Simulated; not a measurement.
# Doped leads and a thin layer: CaO/NaF, part 2 of 3

How does the resistance of CaO/NaF depend on the carrier density? The lead is CaO rock salt(001) and the layer set into it NaF rock salt(001), on a common net of side 3.323 Å (-2.7 % and +0.0 % against typed lattice constants near PBE's). Layer spacings come from each crystal relaxed along the normal on that net, and the joins take the mean spacing. The first steps treat the bulk crystals alone. LDA has lattice constants of its own, so the true strain differs.

LDA DFT, plane waves, PAW files (the session's first sound run).

So far. Step 3 (Band edges, strain -0.027, crystal CaO rock salt(001)): The searched edges give 3.44 eV, as on the mesh.

## 4. Relaxing along the normal, strain -0.0001, crystal NaF rock salt(001)

System of this step: NaF. The structure is cubic, space group Fm-3m (No. 225). Conventional cell: a = 4.700 Å, b = 4.700 Å, c = 4.700 Å, α = 90.00°, β = 90.00°, γ = 90.00°. Nearest to F lie 6 Na at 2.35 Å. Nearest to Na lie 6 F at 2.35 Å. Farther neighbours and most contacts between anions are not listed.

The crystal is held to the common net and relaxed along the normal.

Input file input.yaml:

```yaml
crystal:
  lattice:
    - [3.323, 0.0, 0.0]
    - [0.0, 3.323, 0.0]
    - [0.0, 0.0, 4.7003978326]
  atoms:
    - { symbol: F, position: [0.0, 0.0, 0.0] }
    - { symbol: Na, position: [0.5, 0.5, 0.0] }
    - { symbol: F, position: [0.5, 0.5, 0.5] }
    - { symbol: Na, position: [0.0, 0.0, 0.5] }
kpoints:
  mp_grid: { grid: [8, 8, 6] }
scf:
  occupations: { method: fixed }
  max_iter: 120
hamiltonian:
  xc: lda
output: {}
relax:
  f_tol: 0.01
  max_steps: 40
  cell: { fix: [a, b, angles] }
```

Command:

```console
$ dft run input.yaml --threads 4 --pin off --max-ram 16384MiB --backend cpu --events-out ev --progress --plain --runs-dir out
```

Numbers of over 12 decimals in the logs are rounded to 6 here.

What it wrote:

```text
[...]
Crystal: 4 atoms, lattice volume = 51.903 Å³
Basis set: ecut = 420 eV, 1023 PW (Γ)
Bands: 20, of which v1, the nominal top of the filled ones, is band 16 counted from 1 (15 counted from 0)
Symmetry: 32 space group operations
[...]
k-points: 60 of 384
[...]
SCF iter   1: F=—  HF=-4526.101495 eV  |F-HF|=—  |Δ(HF+E_count)|=         —  Δρ=1.92e-2  dr2=1.36e-1  ethr=1.77e-3  ⟨swp⟩=4.3  Hψ=4587  notcnv=0  defer=100
[...]
SCF iter   6: F=-4526.055985 eV  HF=-4526.055985 eV  |F-HF|=5.78e-10  |Δ(HF+E_count)|=   1.82e-7  Δρ=3.56e-6  dr2=1.39e-9  ethr=3.13e-10  ⟨swp⟩=4.0  Hψ=3775  notcnv=0
SCF 1 converged in 6 iterations: F = -4526.055985 eV  dr2 = 1.39e-9
[...]
relax step   1: F+E_penalty+E_count = -4526.05598547 eV  Δ(F+E_penalty+E_count) = +0.000e0 eV  max|allowed force component| = 8.776e-29 eV/Å  Δτ_max = 0.0000 Å  P = -5.825 GPa  Ω = 51.903 Å³  fix = [a, b, alpha, beta, gamma]  reactions: a -5.821, b -5.821 GPa  (6 SCF iters, dr2 threshold 1.00e-7 eV, accepted)
Crystal: 4 atoms, lattice volume = 51.033 Å³
Basis set: ecut = 420 eV, 1015 PW (Γ)
[...]
SCF iter   1: F=—  HF=-4526.088125 eV  |F-HF|=—  |Δ(HF+E_count)|=         —  Δρ=1.87e-3  dr2=1.58e-3  ethr=5.50e-6  ⟨swp⟩=2.0  Hψ=5638  notcnv=0  defer=47
automatic band count: iteration 1 solves 19 bands in place of 20: the levels show a gap, and the empty bands left out lie too high to hold charge; the band table lists the bands solved (type scf.n_extra_bands for more)
[...]
SCF iter   2: F=—  HF=-4526.087596 eV  |F-HF|=—  |Δ(HF+E_count)|=   5.29e-4  Δρ=1.34e-3  dr2=3.89e-4  ethr=4.93e-6  ⟨swp⟩=2.0  Hψ=1981  notcnv=0  defer=56
[...]
SCF iter   5: F=-4526.087479 eV  HF=-4526.087479 eV  |F-HF|=6.01e-8  |Δ(HF+E_count)|=   2.58e-6  Δρ=3.03e-5  dr2=2.44e-7  ethr=1.25e-9  ⟨swp⟩=2.9  Hψ=4736  notcnv=0
SCF 2 converged in 5 iterations: F = -4526.087479 eV  dr2 = 2.44e-7
relax step   2: F+E_penalty+E_count = -4526.08747899 eV  Δ(F+E_penalty+E_count) = -3.149e-2 eV  max|allowed force component| = 3.022e-29 eV/Å  Δτ_max = 0.0000 Å  P = -5.118 GPa  Ω = 51.033 Å³  energy of the carried Pulay correction = +3.573e-3 eV  fix = [a, b, alpha, beta, gamma]  reactions: a -5.479, b -5.479 GPa  (5 SCF iters, dr2 threshold 4.00e-7 eV, accepted)
Crystal: 4 atoms, lattice volume = 48.502 Å³
Basis set: ecut = 420 eV, 959 PW (Γ)
[...]
SCF iter   6: F=-4526.122465 eV  HF=-4526.122465 eV  |F-HF|=2.61e-10  |Δ(HF+E_count)|=   7.32e-8  Δρ=2.35e-6  dr2=9.14e-10  ethr=8.21e-10  ⟨swp⟩=2.0  Hψ=3481  notcnv=0
SCF 3 converged in 6 iterations: F = -4526.122465 eV  dr2 = 9.14e-10
relax step   3: F+E_penalty+E_count = -4526.12246514 eV  Δ(F+E_penalty+E_count) = -3.499e-2 eV  max|allowed force component| = 3.151e-29 eV/Å  Δτ_max = 0.0000 Å  P = -2.271 GPa  Ω = 48.502 Å³  energy of the carried Pulay correction = +1.431e-2 eV  fix = [a, b, alpha, beta, gamma]  reactions: a -4.401, b -4.401 GPa  (6 SCF iters, dr2 threshold 4.00e-7 eV, accepted)
[...]
relax step   4: F+E_penalty+E_count = -4526.12356370 eV  Δ(F+E_penalty+E_count) = -1.099e-3 eV  max|allowed force component| = 5.214e-30 eV/Å  Δτ_max = 0.0000 Å  P = -3.119 GPa  Ω = 49.131 Å³  energy of the carried Pulay correction = +1.159e-2 eV  fix = [a, b, alpha, beta, gamma]  reactions: a -4.683, b -4.683 GPa  (5 SCF iters, dr2 threshold 4.00e-7 eV, accepted)
[...]
relax step   5: F+E_penalty+E_count = -4526.11670121 eV  Δ(F+E_penalty+E_count) = +6.862e-3 eV  max|allowed force component| = 8.197e-30 eV/Å  Δτ_max = 0.0000 Å  P = -3.403 GPa  Ω = 49.131 Å³  fix = [a, b, alpha, beta, gamma]  reactions: a -4.875, b -4.875 GPa  stress off target by 4.60e-1 GPa on what of the cell is left free  SCF on the basis re-selected at this cell (its energy is not comparable with the rows above)  (6 SCF iters)
[...]
relax step   6: F+E_penalty+E_count = -4526.11755877 eV  Δ(F+E_penalty+E_count) = -8.576e-4 eV  max|allowed force component| = 1.144e-29 eV/Å  Δτ_max = 0.0000 Å  P = -3.205 GPa  Ω = 48.980 Å³  energy of the carried Pulay correction = +6.430e-4 eV  fix = [a, b, alpha, beta, gamma]  reactions: a -4.811, b -4.811 GPa  (4 SCF iters, dr2 threshold 4.00e-7 eV, accepted)
[...]
SCF iter   5: F=-4526.116964 eV  HF=-4526.116964 eV  |F-HF|=9.09e-13  |Δ(HF+E_count)|=  2.09e-11  Δρ=2.32e-7  dr2=6.67e-12  ethr=1.00e-12  ⟨swp⟩=3.7  Hψ=3476  notcnv=0
SCF 7 converged in 5 iterations: F = -4526.116964 eV  dr2 = 6.67e-12
relax step   7: F+E_penalty+E_count = -4526.11696402 eV  Δ(F+E_penalty+E_count) = +5.948e-4 eV  max|allowed force component| = 7.944e-30 eV/Å  Δτ_max = 0.0000 Å  P = -3.220 GPa  Ω = 48.980 Å³  fix = [a, b, alpha, beta, gamma]  reactions: a -4.816, b -4.816 GPa  stress off target by 2.67e-2 GPa on what of the cell is left free  SCF on the basis re-selected at this cell (its energy is not comparable with the rows above)  (5 SCF iters)
[...]
SCF converged after 5 iterations
Free energy (F): -4526.116964 eV
[...]
Internal energy: -4526.116964 eV  (E = F + TS)
E sigma→0 (E₀):  -4526.116964 eV
Fermi energy:    0.691611 eV
[...]
--- Stress (GPa, compression-positive) ---
       -4.816207       0.000000      -0.000000
        0.000000      -4.816207      -0.000000
       -0.000000      -0.000000      -0.026699
  P = ⅓ Tr σ = -3.2197 GPa (-32.197 kbar)
--- Relaxed structure (5 steps of the walk, 5 accepted, 2 SCFs on fresh bases) ---
[...]
cell:  # Å, volume = 48.9801 Å³
    - [3.323, 0, 0]
    - [0, 3.323, 0]
    - [0, 0, 4.435668]
  atoms:
    - { symbol: F, position: [0, 0, 0] }
    - { symbol: Na, position: [0.5, 0.5, 0] }
    - { symbol: F, position: [0.5, 0.5, 0.5] }
    - { symbol: Na, position: [0, 0, 0.5] }
```

Elapsed: 4.4 s, on 4 threads of Arm Neoverse V1, shared host; peak memory 0.34 GiB.

The steps of the relaxation:

| step | energy less that of the first step (eV) | largest force component (eV/Å) | pressure (GPa) | volume (Å³) |
| --- | --- | --- | --- | --- |
| 1 | 0.0000 | 0.0000 | -5.82 | 51.90 |
| 2 | -0.0315 | 0.0000 | -5.12 | 51.03 |
| 3 | -0.0665 | 0.0000 | -2.27 | 48.50 |
| 4 | -0.0676 | 0.0000 | -3.12 | 49.13 |
| 5* | -0.0607 | 0.0000 | -3.40 | 49.13 |
| 6 | -0.0616 | 0.0000 | -3.21 | 48.98 |
| 7* | -0.0610 | 0.0000 | -3.22 | 48.98 |

Relaxation steps marked * repeat the geometry before them on a plane-wave basis chosen anew for their cell, so energy and pressure can jump there.

The run keeps the 32 symmetry operations that it works with, so distortions that break them were not tested.

| cell as run | before | after | change |
| --- | --- | --- | --- |
| a (Å) | 3.323 | 3.323 | +0.0 % |
| b (Å) | 3.323 | 3.323 | +0.0 % |
| c (Å) | 4.700 | 4.436 | -5.6 % |
| volume (Å³/atom) | 12.98 | 12.25 | -5.6 % |

Final coordinates:

```xyz
4
Lattice="3.3230 0.0000 0.0000 0.0000 3.3230 0.0000 0.0000 0.0000 4.4357" Properties=species:S:1:pos:R:3 pbc="T T T"
F     0.0000    0.0000    0.0000
Na    1.6615    1.6615    0.0000
F     1.6615    1.6615    2.2178
Na    0.0000    0.0000    2.2178
```

Numbers from this step:

```yaml
free_energy: -4526.1170 eV
fermi_energy: 0.6916 eV
pressure: -3.220 GPa
```

The cell shrank by 5.6 % in volume.

## 5. The bulk crystal and its band edges, strain -0.0001, crystal NaF rock salt(001)

The band edges of the next crystal.

input.yaml: that of step 4 with these lines changed.

```diff
@@ -4,3 +4,3 @@
     - [0.0, 3.323, 0.0]
-    - [0.0, 0.0, 4.7003978326]
+    - [0.0, 0.0, 4.435668109]
   atoms:
@@ -12,2 +12,3 @@
   mp_grid: { grid: [8, 8, 6] }
+  band_path: { path: [VBM, CBM], npoints: 24 }
 scf:
@@ -17,6 +18,7 @@
   xc: lda
-output: {}
-relax:
-  f_tol: 0.01
-  max_steps: 40
-  cell: { fix: [a, b, angles] }
+output:
+  eigenvalues: true
+checkpoint:
+  write: NaF.run
+  compress: false
+  write_wavefunctions: false
```

What it wrote:

```text
[...]
Crystal: 4 atoms, lattice volume = 48.980 Å³
Basis set: ecut = 420 eV, 959 PW (Γ)
Bands: 20, of which v1, the nominal top of the filled ones, is band 16 counted from 1 (15 counted from 0)
Symmetry: 32 space group operations
[...]
k-points: 60 of 384
[...]
SCF iter   1: F=—  HF=-4526.163367 eV  |F-HF|=—  |Δ(HF+E_count)|=         —  Δρ=2.00e-2  dr2=1.36e-1  ethr=1.77e-3  ⟨swp⟩=4.4  Hψ=4649  notcnv=0  defer=108
[...]
SCF iter   6: F=-4526.116964 eV  HF=-4526.116964 eV  |F-HF|=1.09e-9  |Δ(HF+E_count)|=   3.70e-8  Δρ=3.76e-6  dr2=2.54e-9  ethr=3.13e-10  ⟨swp⟩=3.4  Hψ=3461  notcnv=0
SCF 1 converged in 6 iterations: F = -4526.116964 eV  dr2 = 2.54e-9
[...]
SCF converged after 6 iterations
Free energy (F): -4526.116964 eV
[...]
Internal energy: -4526.116964 eV  (E = F + TS)
E sigma→0 (E₀):  -4526.116964 eV
Fermi energy:    0.691646 eV
[...]
--- Band table (eV; the first three rows and the last of 60) ---
  k-point 0: bands = [... 12 lower, 0.1977, 0.6874, 0.6916, 0.6916, 6.7445, 13.2452, 14.1109, 14.2909]
  k-point 1: bands = [... 12 lower, 0.2265, 0.4951, 0.6537, 0.6537, 7.0995, 12.4305, 13.4540, 16.1095]
  k-point 2: bands = [... 12 lower, 0.3080, 0.3080, 0.5546, 0.5546, 8.0247, 10.7896, 14.0792, 16.5506]
  k-point 59: bands = [... 12 lower, -0.2224, -0.2224, 0.0157, 0.0157, 13.5100, 13.5100, 13.5100, 13.5100]
```

Elapsed: 1.5 s, on 4 threads; peak memory 0.32 GiB.

Numbers from this step:

* gap on the k-mesh: 6.053 eV
* gap on path: 6.053 eV, by band count; negative where bands overlap
* edge places on path: 0, 0 1/A along the path

Levels at VBM (eV): -1.27, -0.49, -0.49, 0.00, 0.00, 0.00, 6.05.

The searched edges give 6.05 eV, as on the mesh.

## 6. Conductance between doped leads, carrier density 2e20 electrons a cm³

This step: LDA DFT, plane waves, PAW files; ballistic transmission by layer matching, the first crystal as both leads.

System of this step: CaO (10) / NaF (2). The cell holds 24 atoms: 10 O, 10 Ca, 2 F and 2 Na. Cell: a = 3.323 Å, b = 3.323 Å, c = 27.996 Å, α = 90.0°, β = 90.0°, γ = 90.0°. Regions: 0: CaO, 20 atoms (10 O and 10 Ca); 1: NaF, 4 atoms (2 F and 2 Na). The structure's axis is c. The cell carries charge −0.06183.

A background charge fills the lead's band edge, with occupations at 300 K and a denser mesh for the small Fermi surface.

Input file input.yaml:

```yaml
crystal:
  lattice:
    - [3.323, 0.0, 0.0]
    - [0.0, 3.323, 0.0]
    - [0.0, 0.0, 27.9959074745]
  atoms:
    - { symbol: O, position: [0.0, 0.0, 0.0] }
    - { symbol: Ca, position: [0.5, 0.5, 0.0] }
    - { symbol: O, position: [0.5, 0.5, 0.0841560124] }
    - { symbol: Ca, position: [0.0, 0.0, 0.0841560124] }
    - { symbol: O, position: [0.0, 0.0, 0.1683120248] }
    - { symbol: Ca, position: [0.5, 0.5, 0.1683120248] }
    - { symbol: O, position: [0.5, 0.5, 0.2524680372] }
    - { symbol: Ca, position: [0.0, 0.0, 0.2524680372] }
    - { symbol: O, position: [0.0, 0.0, 0.3366240496] }
    - { symbol: Ca, position: [0.5, 0.5, 0.3366240496] }
    - { symbol: O, position: [0.5, 0.5, 0.420780062] }
    - { symbol: Ca, position: [0.0, 0.0, 0.420780062] }
    - { symbol: O, position: [0.0, 0.0, 0.5049360744] }
    - { symbol: Ca, position: [0.5, 0.5, 0.5049360744] }
    - { symbol: O, position: [0.5, 0.5, 0.5890920868] }
    - { symbol: Ca, position: [0.0, 0.0, 0.5890920868] }
    - { symbol: O, position: [0.0, 0.0, 0.6732480992] }
    - { symbol: Ca, position: [0.5, 0.5, 0.6732480992] }
    - { symbol: O, position: [0.5, 0.5, 0.7574041116] }
    - { symbol: Ca, position: [0.0, 0.0, 0.7574041116] }
    - { symbol: F, position: [0.0, 0.0, 0.8390920868] }
    - { symbol: Na, position: [0.5, 0.5, 0.8390920868] }
    - { symbol: F, position: [0.5, 0.5, 0.9183120248] }
    - { symbol: Na, position: [0.0, 0.0, 0.9183120248] }
total_charge: -0.06183
kpoints:
  mp_grid: { grid: [14, 14, 3] }
scf:
  occupations: { method: fermi_dirac, width: 0.02585 }
  max_iter: 120
hamiltonian:
  xc: lda
output:
  eigenvalues: true
  transmission: { leads: [[8, 10]], kmesh: [28, 28] }
  write_potential: true
  write_density: true
  volumetric_format: npy
```

What it wrote:

```text
[...]
Crystal: 24 atoms, lattice volume = 309.140 Å³
Basis set: ecut = 420 eV, 6101 PW (Γ)
Bands: 121, of which v1, the nominal top of the filled ones, is band 96 counted from 1 (95 counted from 0)
Symmetry: 16 space group operations
[...]
k-points: 72 of 588
[...]
SCF iter   1: F=—  HF=-27841.927227 eV  |F-HF|=—  |Δ(HF+E_count)|=         —  Δρ=1.89e-2  dr2=1.06e0  ethr=1.77e-3  ⟨swp⟩=9.0  Hψ=43977  notcnv=0  defer=361
[...]
SCF iter   9: F=-27841.651252 eV  HF=-27841.651252 eV  |F-HF|=4.94e-8  |Δ(HF+E_count)|=   1.41e-7  Δρ=3.34e-6  dr2=6.44e-8  ethr=5.21e-11  ⟨swp⟩=12.1  Hψ=38565  notcnv=0
SCF 1 converged in 9 iterations: F = -27841.651252 eV  dr2 = 6.44e-8
[...]
transmission: 540 of 5400 steps passed
transmission: 1080 of 5400 steps passed
[...]
transmission: 5400 of 5400 steps passed
Second SCF, for the conductance: iteration 1, dr2 1.279e-4 eV
Second SCF, for the conductance: iteration 2, dr2 1.152e-4 eV
Second SCF, for the conductance: iteration 3, dr2 5.705e-5 eV
Second SCF, for the conductance: iteration 4, dr2 1.527e-5 eV
Second SCF, for the conductance: iteration 5, dr2 3.188e-6 eV
Second SCF, for the conductance: iteration 6, dr2 1.605e-6 eV
Second SCF, for the conductance: iteration 7, dr2 9.223e-7 eV
Second SCF, for the conductance: iteration 8, dr2 3.603e-7 eV
Second SCF, for the conductance: iteration 9, dr2 6.506e-8 eV
transmission: 540 of 5400 steps passed
transmission: 1080 of 5400 steps passed
[...]
transmission: 5400 of 5400 steps passed
SCF converged after 9 iterations
Free energy (F): -27841.651252 eV
[...]
Internal energy: -27841.649065 eV  (E = F + TS)
E sigma→0 (E₀):  -27841.650159 eV
Entropy (-TS):   -0.002187 eV (-0.091 meV/atom)
Fermi energy:    11.045601 eV
[...]
--- Band table (eV; the first three rows and the last of 72) ---
  k-point 0: bands = [... 92 lower, 7.3669, 7.3669, 7.4302, 7.4302, 10.9295, 11.0161, 11.0238, 11.2093, ... 21 higher]
  k-point 1: bands = [... 92 lower, 7.3672, 7.3672, 7.4302, 7.4302, 10.9297, 11.0155, 11.0254, 11.2104, ... 21 higher]
  k-point 2: bands = [... 92 lower, 7.2891, 7.2974, 7.3137, 7.3591, 11.0953, 11.1316, 11.1788, 11.3666, ... 21 higher]
  k-point 71: bands = [... 92 lower, 7.0088, 7.0088, 7.0442, 7.0442, 10.9990, 10.9990, 11.3009, 11.3009, ... 21 higher]
--- Transmission ---
  basis      : 97 plane waves across, 45 finite elements along
  points     : 120, standing for a mesh of 28 x 28
  filling    : by a second SCF (9 iterations) under fermi_dirac of width 0.025852 eV on a mesh of 28 x 28 x 5, whose Fermi level is 11.034954 eV
  energies   : 41 from -0.517040 to 0.517040 eV about the Fermi level, 0.025852 eV apart; the leads are filled to 0.000000 eV, and channels, transmission and decay are at -0.000000 eV
  crystal 0  : O1Ca1, at the sites [8, 10], period 2.3560 Å, over 23.56 Å; its Hamiltonian steps by up to 18.2 meV
    offset         : up to 0.0000 Å between an atom of the period and one for which it stands
    filled         : 21.2 meV over the level at which it is neutral
    channels       : 5.994898e-2 a spin
    conductance    : 3.5272e13 S/m² at 300 K; may be off by some 0.0 % by where its bands' edges are placed, 29.5 % from the k-mesh, 18.3 % from the distance to neutral
    slowest decay  : 0.0832 /Å at (0.4286, 0.3929)
  junction   : crystal 0 to crystal 0, 11.31 to 36.95 Å
    transmission   : 1.209333e-5 a spin
    conductance    : 1.2833e10 S/m² at 300 K (1.5895e10 on every other point, 1.3050e10 on every other energy)
    error estimate : 1.7 % from the energy spacing and 0.0 % from band edges of the leads and from resonances (wavevectors taken as independent; lower de), 37.0 % from the k-mesh, 66.5 % from the steps of its leads' Hamiltonians or their offsets (lay more layers), 29.5 % from the distance to neutral
    resistance     : 7.7898e1 Ω µm² beyond half of each lead's own
```

It took 12 min on 4 threads; peak memory 7.1 GiB.

This step gave:

```yaml
free_energy: -27841.6513 eV
fermi_energy: 11.05 eV
transmission_at_the_fermi_level_a_spin_zone_mean: 1.21e-5
channels_of_the_lower_lead: 0.05995
potential_step_in_the_lower_lead: 18.2 meV
ballistic_conductance_of_the_lower_lead: 3.53e13 S/m²
junction_conductance: 1.28e10 S/m²
error_estimates_by_source_in_the_log_s_order: 1.7, 0, 37, 66.5, 29.5 %
resistance_area_product_beyond_the_leads: 77.90 Ω um²
```

One spin. The transmission, zone mean by energy, zero at the Fermi level of the second SCF:

energy (eV), transmission, zone mean and a bar:
```
   -0.517    0.00000 
   -0.491    0.00000 
   -0.465    0.00000 
   -0.439    0.00000 
   -0.414    0.00000 
   -0.388    0.00000 
   -0.362    0.00000 
   -0.310    0.00000 
   -0.284    0.00000 
   -0.259    0.00000 
   -0.233    0.00000 
   -0.207    0.00000 
   -0.181    0.00000 
   -0.155    0.00000 
   -0.129    0.00000 
   -0.103    0.00000 
   -0.078    0.00000 
   -0.052    0.00001 
   -0.026    0.00001 
    0.000    0.00001 #
    0.026    0.00002 #
    0.052    0.00002 #
    0.078    0.00002 #
    0.103    0.00003 ##
    0.129    0.00003 ##
    0.155    0.00004 ##
    0.181    0.00004 ##
    0.207    0.00004 ##
    0.233    0.00005 ##
    0.259    0.00063 ##############################
    0.284    0.00006 ###
    0.310    0.00007 ###
    0.362    0.00007 ###
    0.388    0.00007 ###
    0.414    0.00012 ######
    0.439    0.00008 ####
    0.465    0.00008 ####
    0.491    0.00008 ####
    0.517    0.00021 ##########
```

One spin. Table of open channels, zone mean by energy, zero at the Fermi level of the second SCF:

| energy (eV) | open channels, zone mean |
| --- | --- |
| -0.517 | 0 |
| -0.491 | 0 |
| -0.465 | 0 |
| -0.439 | 0 |
| -0.414 | 0 |
| -0.388 | 0 |
| -0.362 | 0 |
| -0.310 | 0 |
| -0.284 | 0 |
| -0.259 | 0 |
| -0.233 | 0 |
| -0.207 | 0 |
| -0.181 | 0 |
| -0.155 | 0 |
| -0.129 | 0 |
| -0.103 | 0.00383 |
| -0.078 | 0.0191 |
| -0.052 | 0.0242 |
| -0.026 | 0.0395 |
| 0.000 | 0.0599 |
| 0.026 | 0.0599 |
| 0.052 | 0.0599 |
| 0.078 | 0.0855 |
| 0.103 | 0.106 |
| 0.129 | 0.121 |
| 0.155 | 0.121 |
| 0.181 | 0.121 |
| 0.207 | 0.131 |
| 0.233 | 0.162 |
| 0.259 | 0.177 |
| 0.284 | 0.182 |
| 0.310 | 0.203 |
| 0.362 | 0.213 |
| 0.388 | 0.223 |
| 0.414 | 0.254 |
| 0.439 | 0.274 |
| 0.465 | 0.274 |
| 0.491 | 0.274 |
| 0.517 | 0.284 |

Transmission over k1 and k2. At -0.0000 eV from the Fermi level.

Ten even steps from '0' (0.00 × 1e-4) to '9' (8.30 × 1e-4), each cell a mean:
```
7520000000000000000000000025
0100000000000000000000000001
0000000000000000000000000000
0000000000000000000000000000
0000000000000000000000000000
0000000000000000000000000000
0000000000000000000000000000
0000000000000000000000000000
0000000000000000000000000000
0000000000000101000000000000
0000000000000101000000000000
0000000000000101000000000000
0000000000000000000000000000
0000000000000000000000000000
0000000000000000000000000000
0000000000000000000000000000
0000000000000000000000000000
0000000000000000000000000000
0000000000000000000000000000
0000000000000000000000000000
5520000000000000000000000025
9810000000000000000000000018
```
Columns: k1 (b1) from -0.5 to 0.464; rows upwards: k2 (b2) from -0.5 to 0.464.

Open channels of the lower lead over k1 and k2. At -0.0000 eV from the Fermi level.

Values, 12 rows by 16 columns, each cell a mean:
```
1.53 0.67 0.00 0.00 0.00 0.00 0.00 0.00 0.00 0.00 0.00 0.00 0.00 0.00 0.12 1.10
0.00 0.00 0.00 0.00 0.00 0.00 0.00 0.00 0.00 0.00 0.00 0.00 0.00 0.00 0.00 0.00
0.00 0.00 0.00 0.00 0.00 0.00 0.00 0.00 0.00 0.00 0.00 0.00 0.00 0.00 0.00 0.00
0.00 0.00 0.00 0.00 0.00 0.00 0.00 0.00 0.00 0.00 0.00 0.00 0.00 0.00 0.00 0.00
0.00 0.00 0.00 0.00 0.00 0.00 0.00 0.00 0.00 0.00 0.00 0.00 0.00 0.00 0.00 0.00
0.00 0.00 0.00 0.00 0.00 0.00 0.00 0.49 0.86 0.12 0.00 0.00 0.00 0.00 0.00 0.00
0.00 0.00 0.00 0.00 0.00 0.00 0.00 0.24 0.43 0.06 0.00 0.00 0.00 0.00 0.00 0.00
0.00 0.00 0.00 0.00 0.00 0.00 0.00 0.00 0.00 0.00 0.00 0.00 0.00 0.00 0.00 0.00
0.00 0.00 0.00 0.00 0.00 0.00 0.00 0.00 0.00 0.00 0.00 0.00 0.00 0.00 0.00 0.00
0.00 0.00 0.00 0.00 0.00 0.00 0.00 0.00 0.00 0.00 0.00 0.00 0.00 0.00 0.00 0.00
0.45 0.20 0.00 0.00 0.00 0.00 0.00 0.00 0.00 0.00 0.00 0.00 0.00 0.00 0.04 0.29
1.94 1.08 0.00 0.00 0.00 0.00 0.00 0.00 0.00 0.00 0.00 0.00 0.00 0.00 0.20 1.67
```
Columns: k1 (b1) from -0.5 to 0.464; rows upwards: k2 (b2) from -0.5 to 0.464.

G = 1.3e10 S/m² (1/G = 77.9 Ω µm²). The largest error estimate is 66 %, from the leads' potential steps. In the worse lead the potential repeats within 18 meV, which the program lets pass, though it still puts 66 % of error on the junction's conductance through them.

(Continued in part 3 of 3.)

[Logs are printed without paths, hosts, clocks, repeated set-up lines and the standing remarks that a program may print on its own settings, such as how far it seeks lower states.]

[Hosts, paths, dates, database ids (printed as entryN), source tags and the programs' standing remarks are cut or masked in the printed files.]
